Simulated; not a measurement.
# 1T-MgBr2 monolayer in a perpendicular field, part 2 of 2

What dipole does a perpendicular field induce in the 1T-MgBr2 monolayer, and does the gap follow? A positive field points along +c.

Plane-wave DFT, PBE-D3(BJ), built-in PAW.

So far, gap on the k-mesh (eV): step 2 (relaxing the slab) 4.85.

## (3) Single point, field 0

A sawtooth potential applies the field, turning back in the middle of the vacuum. With the dipole correction the typed value is the field outside the slab. The induced dipole is small, so the SCF threshold is tight.

The cell differs from the one that the last finished run ended in (c 35.976 → 21.033 Å).

input.yaml

```yaml
crystal:
  lattice:
    - [3.8235404993, 0.0, 0.0]
    - [-1.9117702497, 3.3112832048, 0.0]
    - [0.0, 0.0, 21.033231108]
  atoms:
    - { symbol: Br, position: [0.6666666667, 0.3333333333, 0.4278943142] }
    - { symbol: Mg, position: [0.0, 0.0, 0.5] }
    - { symbol: Br, position: [0.3333333333, 0.6666666667, 0.5721056858] }
kpoints:
  mp_grid: { grid: [12, 12, 1] }
  band_path:
    path: [[0, 0, 0], [0.5, 0, 0], [0.33333333, 0.33333333, 0], [0, 0, 0]]
    npoints: 16
hamiltonian:
  xc: pbe
  dispersion: d3bj
scf:
  occupations: { method: fermi_dirac, width: 0.02585 }
  convergence: { dr2_threshold: 1.0e-10 }
efield:
  axis: 3
  dipole_correction: true
  ramp_position: 0.97
  ramp_width: 0.06
  amplitude: 0
output:
  dos: { projected: true, e_range: [-6, 5] }
  write_potential: true
  write_density: true
  volumetric_format: npy
  elf: true
```

Run with:

```console
dft run input.yaml --threads 2 --pin off --max-ram 3072MiB --backend cpu --events-out ev --progress --plain --runs-dir out
```

Numbers of over 12 decimals in the logs are rounded to 6 here.

The log of the run:

```text
[...]
Crystal: 3 atoms, lattice volume = 266.298 Å³
Basis set: ecut = 420 eV, 5195 PW (Γ)
Bands: 16, of which v1, the nominal top of the filled ones, is band 12 counted from 1 (11 counted from 0)
Symmetry: 6 space group operations
k-points: 19 of 144 (time reversal used)
[...]
SCF iter   1: F=—  HF=-7495.264450 eV  |F-HF|=—  |Δ(HF+E_count)|=         —  Δρ=4.04e-4  dr2=7.10e-4  ethr=1.77e-3  p=0.000 e·Å  D=2.42e-14 V/Å  ΔV_dip=-0.00 eV  dr2_dipole=3.30e-9  V_vac-E_F(+/−)=4.82/4.82 eV  ⟨swp⟩=12.8  Hψ=2587  notcnv=0
efield: sawtooth ramp at fractional position 0.9700 (set: `efield.ramp_position`, or a place that a band, a saddle search or an elastic batch's reference lends), width 0.0600; the density the first Hamiltonian is built on has a dipole p = 0.000 e·Å; the dipole correction subtracts the counter field D = 2.42e-14 V/Å, which shifts the + side's vacuum level by -0.00 eV against the − side's; the planar-averaged density in the ramp window peaks in size at 2.6e-6 e/Å³
[...]
SCF iter   2: F=—  HF=-7495.265441 eV  |F-HF|=—  |Δ(HF+E_count)|=   9.91e-4  Δρ=2.42e-4  dr2=3.64e-4  ethr=2.96e-6  p=0.000 e·Å  D=3.35e-5 V/Å  ΔV_dip=-0.00 eV  dr2_dipole=1.06e-8  V_vac-E_F(+/−)=4.88/4.88 eV  ⟨swp⟩=3.6  Hψ=910  notcnv=0
[...]
SCF iter   9: F=-7495.265606 eV  HF=-7495.265606 eV  |F-HF|=4.09e-11  |Δ(HF+E_count)|=  3.03e-10  Δρ=7.72e-8  dr2=3.88e-11  ethr=1.00e-12  p=0.000 e·Å  D=5.52e-8 V/Å  ΔV_dip=-0.00 eV  dr2_dipole=4.93e-14  V_vac-E_F(+/−)=4.88/4.88 eV  ⟨swp⟩=3.3  Hψ=1076  notcnv=0
SCF 1 converged in 9 iterations: F = -7495.265606 eV  dr2 = 3.88e-11
[...]
NSCF: frozen V_eff on 49 k-points
efield: sawtooth ramp at fractional position 0.9700 (kept from the solve that this one continues, or follows in the run), width 0.0600; the density the first Hamiltonian is built on has a dipole p = 0.000 e·Å; the dipole correction subtracts the counter field D = 5.52e-8 V/Å, which shifts the + side's vacuum level by -0.00 eV against the − side's; the planar-averaged density in the ramp window peaks in size at 5.1e-7 e/Å³
WARN: The output density's exchange-correlation potential varies sharply where the density is thin. Do not read a vacuum level from v_tot or v_xc, or from such a field of the output density. On a cell that repeats whose density bears no net charge and no dipole along the vacuum's axis use v_es (v_loc + v_h of the components); under efield.dipole_correction with no amplitude use v_es + v_field, which holds any externa [...]
SCF converged after 9 iterations
Free energy (F): -7495.265606 eV
[...]
Internal energy: -7495.265606 eV  (E = F + TS)
E sigma→0 (E₀):  -7495.265606 eV
Fermi energy:    -1.923936 eV
Dipole field:    D = -0.000000 V/Å  (p = -0.000000 e·Å, saw-weighted, corrected)
Work function:   Φ+ = 4.8849 eV   Φ− = 4.8850 eV
Levels:          The Fermi level and band energies are counted from a zero that moves with the ramp; work functions are not
[...]
--- Band table (eV; the first three rows and the last of 19) ---
  k-point 0: bands = [... 8 lower, -4.6831, -4.6831, -4.3686, -4.3686, 0.4801, 1.6958, 2.6808, 2.7513]
  k-point 1: bands = [... 8 lower, -4.7557, -4.7519, -4.5883, -4.3903, 0.7525, 1.9762, 2.7599, 2.8301]
  k-point 2: bands = [... 8 lower, -5.0963, -4.9187, -4.7609, -4.4622, 1.3391, 2.4535, 2.9337, 3.0948]
  k-point 18: bands = [... 8 lower, -6.7186, -6.1201, -5.0357, -5.0357, 2.0109, 3.7222, 3.7222, 5.2134]
```

Elapsed: 6.3 s, on 2 threads of Intel Xeon at 2.60GHz (Ice Lake), shared host; peak memory 0.5 GiB; 12 s of CPU time.

In the SCF lines HF is the Harris–Foulkes energy and dr2 the Hartree energy of the density residual, in eV; the loop may stop once dr2 is under the threshold and the program's other checks hold. Hψ counts applications of the Hamiltonian.

This step gave:

| Property | Result |
| --- | --- |
| dipole along the normal | -2.99e-7 e·Å |
| gap along the path | 4.849 eV |
| smallest direct gap along the path | 4.849 eV |
| ionisation energy, upper face | 7.330 eV |
| electron affinity, upper face | 2.481 eV |
| gap, the smaller of path and mesh | 4.849 eV |

Running mean over a fixed 2.8 Å (it still follows the layers) of the planar mean; the ramp of the sawtooth is left out. Table of electron's electrostatic potential energy less the Fermi level by z:

| z (Å) | electron's electrostatic potential energy less the Fermi level (eV) |
| --- | --- |
| 2.92 | 4.88 |
| 3.36 | 4.88 |
| 3.80 | 4.88 |
| 4.09 | 4.88 |
| 4.53 | 4.88 |
| 4.97 | 4.88 |
| 5.40 | 4.88 |
| 5.84 | 4.87 |
| 6.13 | 4.84 |
| 6.57 | 4.70 |
| 7.01 | 4.13 |
| 7.45 | 2.44 |
| 7.89 | 0.185 |
| 8.33 | -1.58 |
| 8.62 | -2.42 |
| 9.06 | -4.07 |
| 9.49 | -5.75 |
| 9.93 | -6.19 |
| 10.37 | -5.95 |
| 10.66 | -5.95 |
| 11.10 | -6.19 |
| 11.54 | -5.75 |
| 11.98 | -4.07 |
| 12.42 | -2.42 |
| 12.71 | -1.58 |
| 13.15 | 0.185 |
| 13.58 | 2.44 |
| 14.02 | 4.13 |
| 14.46 | 4.70 |
| 14.90 | 4.84 |
| 15.19 | 4.87 |
| 15.63 | 4.88 |
| 16.07 | 4.88 |
| 16.51 | 4.88 |
| 16.94 | 4.88 |
| 17.24 | 4.88 |
| 17.67 | 4.88 |
| 18.11 | 4.88 |

The density of states has structure finer than the step of the table below, so its rows give means over 0.25 eV, whole bins alone (the curve runs from -6 to 4.37 eV). Peaks (eV: height): -5.420: 5.07, -5.200: 11.2, -4.900: 4.94, -3.740: 5.89, -3.220: 7.99, -2.830: 16.2, 3.900: 5.30.

Table of density of states by energy, zero at the Fermi level of the run, which the smearing sets inside the gap; means over each step:

```
energy (eV)  density of states (states/eV a cell)
      -5.75                                  1.05
      -5.50                                  3.14
      -5.25                                  4.34
      -5.00                                  2.92
      -4.75                                  1.74
      -4.50                                  1.39
      -4.25                                  1.57
      -4.00                                  2.86
      -3.75                                  4.83
      -3.50                                  3.32
      -3.25                                  4.78
      -3.00                                  8.09
      -2.75                                  6.25
      -2.50                                  1.17
      -2.25                                     0
      -2.00                                     0
      -1.75                                     0
      -1.50                                     0
      -1.25                                     0
      -1.00                                     0
      -0.75                                     0
      -0.50                                     0
      -0.25                                     0
       0.00                                     0
       0.25                                     0
       0.50                                     0
       0.75                                     0
       1.00                                     0
       1.25                                     0
       1.50                                     0
       1.75                                     0
       2.00                                     0
       2.25                                     0
       2.50                                 0.110
       2.75                                 0.225
       3.00                                 0.435
       3.25                                  1.35
       3.50                                  1.79
       3.75                                  2.76
       4.00                                  1.61
```

Projected DOS per atom over height of the atomic layer and energy from the Fermi level. Layers: Br Mg Br from below.

Ten even steps from '0' (0.00 states/eV) to '9' (3.88 states/eV), each cell a mean:
```
010
030
010
000
000
000
000
000
000
000
000
000
000
000
101
909
404
404
101
202
414
101
```
Columns: height of the atomic layer (Å) from 9 to 12.0; rows upwards: energy from the Fermi level (eV) from -5.96 to 4.3.

Electronic bands along the path, in eV, zero at the Fermi level of the run, which the smearing sets inside the gap:

```csv
point,band 9,band 10,band 11,band 12,band 13,band 14,band 15,band 16
Γ,-2.76,-2.76,-2.44,-2.44,2.40,3.62,4.60,4.68
halfway,-3.62,-3.19,-2.86,-2.65,3.67,4.31,5.05,5.50
M,-3.66,-3.53,-3.06,-2.87,3.02,4.35,4.86,6.14
halfway,-4.15,-3.77,-3.17,-3.00,3.60,5.11,5.44,6.31
K,-4.79,-4.20,-3.11,-3.11,3.93,5.65,5.65,7.14
halfway,-3.97,-3.19,-3.06,-2.78,4.02,4.90,4.94,5.91
Γ,-2.76,-2.76,-2.44,-2.44,2.40,3.62,4.60,4.68
```

The electronic bands as a text plot (rows in eV, shown from -5.8 to 4.7 only):

```
    4.5 |+++   ++++++++++++++++++                        +++ ++++
    4.0 |   +++                      ++++++++++++++++++     +++
    3.6 |+++    ++++++++          +++                  +++     ++
    3.2 |    +++        ++++++++++                        ++
    2.7 |  ++                                               +++
    2.3 |++                                                    ++
    1.8 |
    1.4 |
    1.0 |
    0.5 |
    0.1 |
   -0.3 |
   -0.8 |
   -1.2 |
   -1.6 |
   -2.1 |
   -2.5 |************                                  **********
   -2.9 |********************************************************
   -3.4 |   *** ***************    ****   ************   ****
   -3.8 |      **  ********************     ****    ******
   -4.3 |        ***              ***  *****   ********
   -4.7 |           ****             ***************
   -5.1 |*************  **************  **       ****************
   -5.6 |             ******************  *******
         Γ                   M           K                      Γ
```

ELF in the ca plane at fractional y = 0.000, with atoms of Mg within 0.2 Å of it. It is the smooth field of the valence electrons, not physical close to the nuclei.

Ten even steps from '0' (0.00) to '9' (0.80), each cell a mean:
```
00000000000000000000001444200000000000000000
00000000000000000012331132023210000000000000
00000000000000001356775100367753200000000000
00000000000000013589997412689986420000000000
00000000000000024799998412699998531000000000
00000000000000014689998412699997521000000000
00000000000000002468887311588875310000000000
00000000000000000124552000145432100000000000
00000000000000000001110344101100000000000000
00000000000000000000001434300000000000000000
```
Columns run along c (16.0 Å, from fractional 0.08 to 0.84 of the cell), rows up along a (3.8 Å). Atoms in or near the plane, at fractional coordinates: Mg at (0.50, 0.00).

Valence density in the ca plane at fractional y = 0.000, with atoms of Mg within 0.2 Å of it. It is the smooth field of the valence electrons, not physical close to the nuclei.

Ten steps, logarithmic in the rise over the least value, from '0' (0 e/Å³) to '9' (25 e/Å³), each cell a mean:
```
00000000000000000000001687300000000000000000
00000000000000000000000132100000000000000000
00000000000000000000110000011100000000000000
00000000000000000001111000111110000000000000
00000000000000000011211000112110000000000000
00000000000000000011111000111110000000000000
00000000000000000001111000111100000000000000
00000000000000000000000011000000000000000000
00000000000000000000001465100000000000000000
00000000000000000000002798400000000000000000
```
Columns run along c (16.0 Å, from fractional 0.08 to 0.84 of the cell), rows up along a (3.8 Å). Atoms in or near the plane, at fractional coordinates: Mg at (0.50, 0.00).

Electrostatic potential energy in the ca plane at fractional y = 0.000, with atoms of Mg within 0.2 Å of it. With pseudopotentials it is smooth inside the atoms' cores, unlike the true potential.

Values in eV, 6 rows by 16 columns, each cell a mean:
```
  3   3   3   3   3   3   2  -1 -14 -14  -1   2   3   3   3   3
  3   3   3   3   3   3   2  -1  -6  -5  -1   2   3   3   3   3
  3   3   3   3   3   3   1  -3  -1  -1  -3   1   3   3   3   3
  3   3   3   3   3   3   1  -2  -1  -1  -2   1   3   3   3   3
  3   3   3   3   3   3   2   0  -9  -8   0   2   3   3   3   3
  3   3   3   3   3   3   2  -1 -15 -15  -1   2   3   3   3   3
```
Columns run along c (16.0 Å, from fractional 0.08 to 0.84 of the cell; values clipped at the 3rd and 97th percentile), rows up along a (3.8 Å). Atoms in or near the plane, at fractional coordinates: Mg at (0.50, 0.00).

The gap is 4.85 eV, with the valence edge 7.33 eV and the conduction edge 2.48 eV under the upper vacuum level.

## (4) Single point, field 0.1 V/Å

Edit input.yaml of step 3 so:

```diff
@@ -25,5 +25,4 @@
   ramp_width: 0.06
-  amplitude: 0
+  amplitude: 0.1
 output:
-  dos: { projected: true, e_range: [-6, 5] }
   write_potential: true
@@ -31,2 +30 @@
   volumetric_format: npy
-  elf: true
```

The log of the run:

```text
[...]
Crystal: 3 atoms, lattice volume = 266.298 Å³
Basis set: ecut = 420 eV, 5195 PW (Γ)
Bands: 16, of which v1, the nominal top of the filled ones, is band 12 counted from 1 (11 counted from 0)
Symmetry: 6 space group operations
k-points: 19 of 144 (time reversal used)
[...]
--- Band table (eV; the first three rows and the last of 19) ---
  k-point 0: bands = [... 8 lower, -4.6865, -4.6865, -4.3659, -4.3659, 0.4763, 1.6945, 2.4138, 2.9534]
  k-point 1: bands = [... 8 lower, -4.7573, -4.7550, -4.5857, -4.3880, 0.7482, 1.9720, 2.5080, 3.0227]
  k-point 2: bands = [... 8 lower, -5.0947, -4.9212, -4.7609, -4.4605, 1.3334, 2.4257, 2.7948, 3.2045]
  k-point 18: bands = [... 8 lower, -6.7046, -6.1196, -5.0531, -5.0180, 2.0102, 3.7105, 3.7305, 5.2000]
[key lines of the parts left out:]
SCF converged after 11 iterations
Free energy (F): -7495.267146 eV
Fermi energy:    -1.924593 eV
Dipole field:    D = 0.020931 V/Å  (p = 0.030803 e·Å, saw-weighted, corrected)
```

Wall time 6.5 s (2 threads); peak memory 0.48 GiB.

The dipole is 0.0308 e·Å, and the gap 4.842 eV.

## (5) Single point, field -0.1 V/Å

Edit input.yaml of step 4 so:

```diff
@@ -25,3 +25,3 @@
   ramp_width: 0.06
-  amplitude: 0.1
+  amplitude: -0.1
 output:
```

The log of the run:

```text
[...]
Crystal: 3 atoms, lattice volume = 266.298 Å³
Basis set: ecut = 420 eV, 5195 PW (Γ)
Bands: 16, of which v1, the nominal top of the filled ones, is band 12 counted from 1 (11 counted from 0)
Symmetry: 6 space group operations
k-points: 19 of 144 (time reversal used)
[...]
--- Band table (eV; the first three rows and the last of 19) ---
  k-point 0: bands = [... 8 lower, -4.6865, -4.6865, -4.3659, -4.3659, 0.4763, 1.6945, 2.4138, 2.9534]
  k-point 1: bands = [... 8 lower, -4.7573, -4.7550, -4.5857, -4.3880, 0.7482, 1.9720, 2.5080, 3.0227]
  k-point 2: bands = [... 8 lower, -5.0947, -4.9212, -4.7609, -4.4605, 1.3334, 2.4257, 2.7948, 3.2045]
  k-point 18: bands = [... 8 lower, -6.7046, -6.1196, -5.0531, -5.0180, 2.0102, 3.7105, 3.7305, 5.2000]
[key lines of the parts left out:]
SCF converged after 11 iterations
Free energy (F): -7495.267146 eV
Fermi energy:    -1.924593 eV
Dipole field:    D = -0.020931 V/Å  (p = -0.030803 e·Å, saw-weighted, corrected)
```

Run time: 6.4 s. Hardware: 2 threads; peak memory 0.48 GiB; 12 s of CPU time.

The dipole is -0.0308 e·Å, and the gap 4.842 eV.

## (6) Response, atoms held

This step: plane-wave DFT, PBE-D3(BJ), built-in PAW; response to a field along the normal, atoms held.

The dipoles give the slope, and the difference of two potentials shows where the field is screened.

Numbers from this step:

| Property | Result |
| --- | --- |
| equivalent conductor thickness p/(ε₀AE) | 4.402 Å |
| distance between the outer atoms | 3.033 Å |

The dipole of the cell by applied field:

| applied field (V/Å) | dipole of the cell (e·Å) |
| --- | --- |
| -0.1000 | -0.0308 |
| 0.0000 | -3.0e-7 |
| 0.1000 | 0.0308 |

Local field over the applied field, running mean. From the potentials at -0.1 and 0.1 V/Å; running mean over 2.5 Å. Table of local field over applied field by z:

```
z (Å)  local field over applied field
 4.09                           1.000
 4.53                           0.999
 4.97                           0.998
 5.40                           0.994
 5.84                           0.984
 6.28                           0.957
 6.72                           0.899
 7.16                           0.794
 7.60                           0.655
 8.03                           0.505
 8.47                           0.365
 8.91                           0.266
 9.35                           0.227
 9.79                           0.229
10.22                           0.233
10.81                           0.233
11.25                           0.229
11.69                           0.227
12.12                           0.266
12.56                           0.365
13.00                           0.505
13.44                           0.655
13.88                           0.794
14.31                           0.899
14.75                           0.957
15.19                           0.984
15.63                           0.994
16.07                           0.998
16.51                           0.999
16.94                           1.000
```

Electrons, planar mean, per unit field. The induced electron density by z:

| z (Å) | induced electron density (e/Å³ per V/Å) |
| --- | --- |
| 4.09 | 7.2e-7 |
| 4.38 | 1.6e-6 |
| 4.82 | 5.0e-6 |
| 5.11 | 1.1e-5 |
| 5.55 | 3.3e-5 |
| 5.84 | 6.7e-5 |
| 6.13 | 1.4e-4 |
| 6.57 | 3.7e-4 |
| 6.87 | 6.8e-4 |
| 7.16 | 0.00123 |
| 7.60 | 0.00256 |
| 7.89 | 0.00348 |
| 8.33 | 0.00297 |
| 8.62 | 0.00156 |
| 8.91 | 7.9e-4 |
| 9.35 | -3.5e-5 |
| 9.64 | -0.00139 |
| 9.93 | -0.00233 |
| 10.37 | -7.4e-4 |
| 10.66 | 7.4e-4 |
| 11.10 | 0.00233 |
| 11.39 | 0.00139 |
| 11.69 | 3.5e-5 |
| 12.12 | -7.9e-4 |
| 12.42 | -0.00156 |
| 12.71 | -0.00297 |
| 13.15 | -0.00348 |
| 13.44 | -0.00256 |
| 13.88 | -0.00123 |
| 14.17 | -6.8e-4 |
| 14.46 | -3.7e-4 |
| 14.90 | -1.4e-4 |
| 15.19 | -6.7e-5 |
| 15.48 | -3.3e-5 |
| 15.92 | -1.1e-5 |
| 16.21 | -5.0e-6 |
| 16.65 | -1.6e-6 |
| 16.94 | -7.2e-7 |

The smaller of the gaps on the path and on the k-mesh, counted as 0 under 0.03 eV; in a wide-gap layer a fall can come from a state in the tilted vacuum. The gap stays at 4.84 eV for applied field from -0.1 to 0.1 V/Å.

By hand: between -0.1 and 0.1 V/Å the dipole changes by 0.06161 e·Å, a slope of 0.3080 e·Å²/V. A perfect conductor of thickness t has p = ε₀AEt, so t = 180.95 × 0.3080 / 12.661 = 4.40 Å (e/ε₀ = 180.95 V·Å, A in Å²).

The induced dipole is that of a conductor 4.40 Å thick.

## (7) Outcome

| Property | Result |
| --- | --- |
| gap without field | 4.85 eV |
| ionisation energy, upper face | 7.33 eV |
| electron affinity, upper face | 2.48 eV |
| equivalent conductor thickness, atoms held | 4.40 Å |

The induced dipole equals that of a perfect conductor 4.40 Å thick, while the outer atoms lie 3.03 Å apart; an out-of-plane ε follows only once a thickness t is chosen, by 1 − 1/ε = 4.40 Å / t. The gap stays within 0.01 eV of 4.85 eV over the fields run, up to 0.1 V/Å in size. Semilocal functionals give gaps that are too small, and excitons are not included. Spin-orbit coupling is left out.

[Logs are printed without paths, hosts, clocks, repeated set-up lines and the standing remarks that a program may print on its own settings, such as how far it seeks lower states.]

[Hosts, paths, dates, database ids (printed as entryN), source tags and the programs' standing remarks are cut or masked in the printed files.]

[Maps of the electrostatic potential energy from the program leave out the sawtooth potential of an applied field or a dipole correction, so their vacuum need not be flat; planar profiles and work functions include it.]
